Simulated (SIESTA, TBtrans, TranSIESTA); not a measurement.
# BN in line between two W chains (relaxed at zero bias, lead layers held): electron transport, part 2 of 6

Aim: the current through BN in line between two W chains (relaxed at zero bias, lead layers held) as the bias grows, with the potential solved under bias. The current runs along the third cell vector; the first and last atoms are layers of the leads.

SIESTA 5.4.2, TranSIESTA 5.4.2 and TBtrans 5.4.2; PBE, numerical atomic orbitals (SZP), PseudoDojo norm-conserving files converted to PSML; Green functions with half-infinite leads (the session's first sound run).

So far. Step 2 (Relaxation with the leads held): The path lists 11 of the run's 12 geometries; the energy of the last one is missing from the table. From the first geometry to the last the energy changes by -1.02 eV. Step 3 (One principal layer of the lead): SIESTA lists orbital radii in bohr. The longest on the lead's atoms, 6.68 bohr, is 3.54 Å, so two such orbitals overlap up to 7.07 Å; the nearest atoms of layers two apart are 11.25 Å apart.

## Step 4: The junction at zero bias, case first run

This step: PBE, numerical atomic orbitals (SZP), PseudoDojo norm-conserving files converted to PSML; open system by non-equilibrium Green functions (TranSIESTA 5.4.2).

System of this step: BN in line between two W chains as built, then relaxed. The cell holds 14 atoms: 12 W, 1 B and 1 N. Cell: a = 9.000 Å, b = 9.000 Å, c = 29.625 Å, α = 90.0°, β = 90.0°, γ = 90.0°. Regions: left electrode layer, 4 atoms (4 W); scattering region, 6 atoms (4 W, 1 B and 1 N); right electrode layer, 4 atoms (4 W). Vacuum lies along a and b. The structure's axis is c.

The scattering region is made self-consistent with the leads attached; the density comes from a contour in the complex plane, and the charge is free to flow in or out.

File DEV.fdf:

```
SystemLabel DEV
NumberOfAtoms 14
NumberOfSpecies 3
%block ChemicalSpeciesLabel
  1 74 W
  2 5 B
  3 7 N
%endblock ChemicalSpeciesLabel
LatticeConstant 1.0 Ang
%block LatticeVectors
  9.000000 0.000000 0.000000
  0.000000 9.000000 0.000000
  0.000000 0.000000 29.625000
%endblock LatticeVectors
AtomicCoordinatesFormat Ang
%block AtomicCoordinatesAndAtomicSpecies
  4.500000 4.500000 1.125000 1
  4.500000 4.500000 3.375000 1
  4.500000 4.500000 5.625000 1
  4.500000 4.500000 7.875000 1
  4.500000 4.500000 10.165187 1
  4.500000 4.500000 12.242189 1
  4.500000 4.500000 14.250612 2
  4.500000 4.500000 15.528091 3
  4.500000 4.500000 17.381897 1
  4.500000 4.500000 19.482491 1
  4.500000 4.500000 21.750000 1
  4.500000 4.500000 24.000000 1
  4.500000 4.500000 26.250000 1
  4.500000 4.500000 28.500000 1
%endblock AtomicCoordinatesAndAtomicSpecies
XC.Functional GGA
XC.Authors PBE
PAO.BasisSize SZP
PAO.EnergyShift 0.01 Ry
PAO.SplitNorm 0.15
Mesh.Cutoff 300 Ry
ElectronicTemperature 300 K
Spin non-polarized
MaxSCFIterations 200
SCF.MustConverge true
SCF.DM.Tolerance 0.002
SCF.H.Tolerance 0.03 eV
TS.SCF.DM.Tolerance 0.0001
TS.SCF.H.Tolerance 2.205e-04 Ry
SCF.Mixer.Method Pulay
SCF.Mixer.Weight 0.1
SCF.Mixer.History 10
WriteMullikenPop 1
%block kgrid.MonkhorstPack
  1 0 0 0.0
  0 1 0 0.0
  0 0 6 0.0
%endblock kgrid.MonkhorstPack
%block TS.Elecs
  Left
  Right
%endblock TS.Elecs
%block TS.Elec.Left
  HS ELEC.TSHS
  chemical-potential Left
  semi-inf-direction -A3
  electrode-position 1
  bulk true
  Eta 0.0001 eV
  Out-of-core true
  tbt.Out-of-core false
%endblock TS.Elec.Left
%block TS.Elec.Right
  HS ELEC.TSHS
  chemical-potential Right
  semi-inf-direction +A3
  electrode-position end -1
  bulk true
  Eta 0.0001 eV
  Out-of-core true
  tbt.Out-of-core false
%endblock TS.Elec.Right
%block TS.ChemPots
  Left
  Right
%endblock TS.ChemPots
%block TS.ChemPot.Left
  mu V/2
  contour.eq
    begin
      C-Left
      T-Left
    end
%endblock TS.ChemPot.Left
%block TS.Contour.C-Left
  part circle
  from -100.0 eV + V/2 to -10 kT + V/2
  points 40
  method g-legendre
%endblock TS.Contour.C-Left
%block TS.Contour.T-Left
  part tail
  from prev to inf
  points 10
  method g-fermi
%endblock TS.Contour.T-Left
%block TS.ChemPot.Right
  mu -V/2
  contour.eq
    begin
      C-Right
      T-Right
    end
%endblock TS.ChemPot.Right
%block TS.Contour.C-Right
  part circle
  from -100.0 eV - V/2 to -10 kT - V/2
  points 40
  method g-legendre
%endblock TS.Contour.C-Right
%block TS.Contour.T-Right
  part tail
  from prev to inf
  points 10
  method g-fermi
%endblock TS.Contour.T-Right
TS.Elecs.Neglect.Principal true
TS.Contours.Eq.Pole 2.5 eV
%block TS.Contours.nEq
  neq
%endblock TS.Contours.nEq
%block TS.Contour.nEq.neq
  part line
  from -|V|/2 - 5 kT to |V|/2 + 5 kT
  delta 0.02 eV
  method mid-rule
%endblock TS.Contour.nEq.neq
SaveElectrostaticPotential true
DM.UseSaveDM true
SolutionMethod transiesta
TS.Voltage 0 eV
TS.SCF.dQ.Converge false
TS.Contours.nEq.Eta 0.005 eV
```

On the command line:

```
$ OMP_NUM_THREADS=1 mpirun -n 4 siesta DEV.fdf > main.scf0.out
```

The log of the run:

```text
[set-up: chosen lines alone; mixer, timer, moment and ruler lines and repeats of a warning are left out throughout]
                           *  WELCOME TO SIESTA  *
reinit: Reading from file DEV.fdf
reinit: System Label: DEV
Semicore shell(s) with  8 electrons included in the valence for W
# WARNING: This information might be incomplete!
siesta: System type = chain
initatomlists: Number of atoms, orbitals, and projectors:     14   174   400
redata: Spin configuration                          = none
redata: Mesh Cutoff                                 =   300.0000 Ry
redata: Max. number of SCF Iter                     =      200
Total number of electrons:   176.000000
siesta: k-grid: Number of k-points = 4
ts: Voltage                                         =    0.0000 Volts
ts: Electronic temperature                          =  300.000000 K
ts: Solution method                                 =    BTD
ts:           >> Electrodes <<
ts: >> Left
ts:   Semi-infinite direction for electrode         = negative wrt. E3
ts:   Chemical shift                                =    0.000000 eV
ts:   Electronic temperature                        =  300.000000 K
ts:   Bulk H, S in electrode region                 =    T
ts: >> Right
ts:   Semi-infinite direction for electrode         = positive wrt. E3
ts:   Chemical shift                                =    0.000000 eV
ts:   Electronic temperature                        =  300.000000 K
ts:   Bulk H, S in electrode region                 =    T
ts:            >> Residual contour <<
ts:    Number of poles                              =   16
ts:          >> Equilibrium contour <<
 Left principal cell is perfect!
 Right principal cell is perfect!
Attempting to read DM, EDM from TSDE file... Failed...
Attempting to read DM from file... Failed...
transiesta: Initialization run using siesta
InitMesh: MESH = 96 x 96 x 320 = 2949120
InitMesh: Mesh cutoff (required, used) =   300.000   314.456 Ry
[...]
iscf     Eharris(eV)        E_KS(eV)     FreeEng(eV)     dDmax    Ef(eV) dHmax(eV)
   scf:    1   -24855.903340   -24988.210266   -24988.278372  1.638436 -2.281581 37.991939
   scf:    2   -23904.707335   -24699.686999   -24699.733683  0.818168 -1.645033103.306017
   scf:    3   -24970.370519   -25015.735211   -25015.799905  0.710165 -2.375123 12.092925
   scf:    4   -24980.514111   -25018.297047   -25018.380512  0.475273 -2.307401 17.377840
   scf:    5   -24982.914552   -25017.975156   -25018.075156  0.348821 -2.349669 18.447692
   scf:    6   -25030.414571   -25030.577953   -25030.677420  0.270361 -2.483982  7.087278
   scf:    7   -25031.924016   -25031.784933   -25031.885168  0.109655 -2.555606  5.002448
   scf:    8   -25031.754693   -25032.021708   -25032.117993  0.074547 -2.674811  5.275789
   scf:    9   -25031.912343   -25032.143069   -25032.224695  0.073995 -2.839528  4.143975
   scf:   10   -25032.581162   -25032.427608   -25032.506318  0.022483 -2.888292  2.928979
   scf:   11   -25032.726656   -25032.657448   -25032.730767  0.023008 -2.981932  0.949692
   scf:   12   -25032.697624   -25032.691810   -25032.764539  0.010097 -2.996594  0.311082
   scf:   13   -25032.692569   -25032.695239   -25032.768120  0.006311 -2.989418  0.179686
   scf:   14   -25032.693592   -25032.695636   -25032.769424  0.004085 -2.978402  0.151670
   scf:   15   -25032.696952   -25032.697096   -25032.770895  0.002425 -2.972286  0.109460
   scf:   16   -25032.697403   -25032.697403   -25032.771448  0.002594 -2.964589  0.094139
   scf:   17   -25032.697817   -25032.697733   -25032.771672  0.001332 -2.964102  0.034466
   scf:   18   -25032.697882   -25032.697853   -25032.771753  0.000523 -2.963499  0.021767
SCF Convergence by DM+H criterion
max |DM_out - DM_in|         :     0.0005226631
max |H_out - H_in|      (eV) :     0.0217671879
SCF cycle converged after 18 iterations
[...]
*  WELCOME TO TRANSIESTA  *
[...]
transiesta: Charge distribution, target =    176.00000
Total charge                  [Q]  :    176.00000
Device                        [D]  :     63.02104
Left                          [E1] :    54.87227
Left                 / device [C1] :     0.99406
Right                         [E2] :    54.85588
Right                / device [C2] :     1.00590
Other                         [O]  :      1.25085
Excess charge                [dQ]  :  5.68434E-14
ts-q:         D        E1        C1        E2        C2         dQ
ts-q:    63.175    54.872    -0.402    54.856     0.804 -0.144E+01
[...]
iscf     Eharris(eV)        E_KS(eV)     FreeEng(eV)     dDmax    Ef(eV) dHmax(eV)
ts-scf:    1   -32213.718713   -32265.964307   -32265.964307  0.799162 -2.963499 15.201290
ts-q:    66.062    54.872     1.409    54.856     0.998  0.345E+01
ts-scf:    2   -32234.652709   -32297.884109   -32297.884109  0.804615 -2.963499 36.969447
ts-q:    63.296    54.872     1.029    54.856     0.909  0.213E+00
ts-scf:    3   -32288.844618   -32303.756339   -32303.756339  0.270069 -2.963499  8.496025
ts-q:    63.694    54.872     0.921    54.856     0.962  0.557E+00
ts-scf:    4   -32306.750342   -32306.319559   -32306.319559  0.119474 -2.963499  5.444092
ts-q:    63.503    54.872     0.836    54.856     0.923  0.241E+00
ts-scf:    5   -32299.708955   -32303.080567   -32303.080567  0.044437 -2.963499  2.560269
ts-q:    63.345    54.872     0.786    54.856     0.937  0.463E-01
ts-scf:    6   -32300.291722   -32301.741607   -32301.741607  0.021152 -2.963499  0.616802
ts-q:    63.376    54.872     0.858    54.856     0.954  0.167E+00
ts-scf:    7   -32304.603430   -32303.216307   -32303.216307  0.047473 -2.963499  1.547327
ts-q:    63.297    54.872     0.835    54.856     0.950  0.617E-01
ts-scf:    8   -32300.970466   -32302.100806   -32302.100806  0.010244 -2.963499  0.573936
ts-q:    63.242    54.872     0.816    54.856     0.950 -0.126E-01
ts-scf:    9   -32300.247280   -32301.181880   -32301.181880  0.008152 -2.963499  0.247324
ts-q:    63.264    54.872     0.817    54.856     0.948  0.825E-02
ts-scf:   10   -32301.063050   -32301.123469   -32301.123469  0.003991 -2.963499  0.033319
ts-q:    63.248    54.872     0.818    54.856     0.948 -0.783E-02
ts-scf:   11   -32301.004161   -32301.064282   -32301.064282  0.003574 -2.963499  0.152706
ts-q:    63.255    54.872     0.821    54.856     0.948  0.368E-02
ts-scf:   12   -32301.341542   -32301.203140   -32301.203140  0.001523 -2.963499  0.031519
ts-q:    63.259    54.872     0.820    54.856     0.949  0.646E-02
ts-scf:   13   -32301.165542   -32301.184388   -32301.184388  0.000880 -2.963499  0.016154
ts-q:    63.258    54.872     0.820    54.856     0.948  0.614E-02
ts-scf:   14   -32301.180659   -32301.182522   -32301.182522  0.000221 -2.963499  0.014204
ts-q:    63.257    54.872     0.820    54.856     0.948  0.486E-02
ts-scf:   15   -32301.173050   -32301.177783   -32301.177783  0.000270 -2.963499  0.003941
ts-q:    63.257    54.872     0.820    54.856     0.948  0.518E-02
ts-scf:   16   -32301.180445   -32301.179116   -32301.179116  0.000057 -2.963499  0.000269
SCF Convergence by DM+H criterion
max |DM_out - DM_in|         :     0.0000573953
max |H_out - H_in|      (eV) :     0.0002693287
     Q(TS) - Q(dev)          :     0.0051841266
SCF cycle converged after 16 iterations
[...]
siesta: E_KS(eV) =           -25026.8380
[...]
Max   10.064695    constrained
[...]
Max    8.222655    constrained
[...]
transiesta: Charge distribution, target =    176.00000
Total charge                  [Q]  :    176.00518
Device                        [D]  :     63.25729
Left                          [E1] :    54.87227
Left                 / device [C1] :     0.82044
Right                         [E2] :    54.85588
Right                / device [C2] :     0.94846
Other                         [O]  :      1.25085
Excess charge                [dQ]  :  5.18413E-03
[...]
siesta: Final energy (eV):
siesta:  Band Struct. =   -5198.549746
siesta:       Kinetic =    7035.295618
siesta:       Hartree =   18246.571330
siesta:         Edftu =       0.000000
siesta:       Eso     =       0.000000
siesta:    Ext. field =       0.000000
siesta:         Exch. =   -5159.498459
siesta:         Corr. =    -356.471341
siesta:     Bulk bias =       0.000000
siesta:   Exch.-corr. =   -5515.969800
siesta:  Ion-electron =  -44890.328148
siesta:       Ion-ion =      97.592992
siesta:       Ekinion =       0.000000
siesta: D3 dispersion =       0.000000
siesta:         Total =  -25026.838008
ts:         E-dN  =       0.000000
ts:     Band Stru =   -1789.384892
ts:       Kinetic =    2519.207446
ts:      Ion-elec =  -47648.581084
ts:         Total =  -32301.179116
siesta:         Fermi =      -2.963499
siesta: Atomic forces (eV/Ang):
siesta:      1    0.000000    0.000000   -0.752445
siesta:      2   -0.000000    0.000000    0.098733
siesta:      3    0.000000    0.000000   -0.041365
siesta:      4   -0.000000    0.000000  -10.064695
siesta:      5   -0.000000   -0.000000    8.222655
siesta:      6    0.000000    0.000000    0.162635
siesta:      7    0.000000    0.000000   -2.938421
siesta:      8   -0.000000   -0.000000    2.613138
siesta:      9   -0.000000   -0.000000    0.287051
siesta:     10   -0.000000   -0.000000   -3.489948
siesta:     11    0.000000    0.000000    5.642302
siesta:     12   -0.000000    0.000000   -0.255598
siesta:     13    0.000000   -0.000000   -0.248928
siesta:     14   -0.000000   -0.000000    0.718734
siesta: ----------------------------------------
siesta:    Tot    0.000000    0.000000   -0.046151
[...]
WARNING: BASIS_ENTHALPY and BASIS_HARRIS_ENTHALPY files are deprecated. They will be removed in future releases.
[...]
Mulliken Atomic Populations:
Atom #   charge [q] valence [e]  Species
     1    -0.006320   14.006320  W
     2     0.009908   13.990092  W
     3    -0.007775   14.007775  W
     4     0.096275   13.903725  W
     5    -0.236985   14.236985  W
     6     0.459258   13.540742  W
     7    -0.154342    3.154342  B
     8    -0.523262    5.523262  N
     9     0.540445   13.459555  W
    10    -0.226851   14.226851  W
    11     0.050393   13.949607  W
    12    -0.010970   14.010970  W
    13     0.005731   13.994269  W
    14    -0.000688   14.000688  W
--------------------
 Total    -0.005184
[...]
dhscf: Vacuum level (max, mean) =    0.630411    0.021011 eV
[...]
Job completed
Job completed
```

The job ended after 26 s (4 MPI ranks of Arm Neoverse V1, shared host; peak memory 1.1 GiB).

This step gave:

```
orbitals                         : 174
excess charge of the open region : 0.00518 e
```

The open region is not held to a fixed charge; it ends 0.0052 electron over neutrality, which is small. The largest force on an atom between the electrode layers and over 3 Å from them is 2.9 eV/Å.

(Part 2 of 6 ends here.)

[Logs are printed without paths, hosts, clocks, repeated set-up lines and the standing remarks that a program may print on its own settings, such as how far it seeks lower states.]

[Hosts, paths, dates, database ids (printed as entryN), source tags and the programs' standing remarks are cut or masked in the printed files.]

[The hand estimate by Mott's formula is printed only where it lies within 25 % of the full integral.]
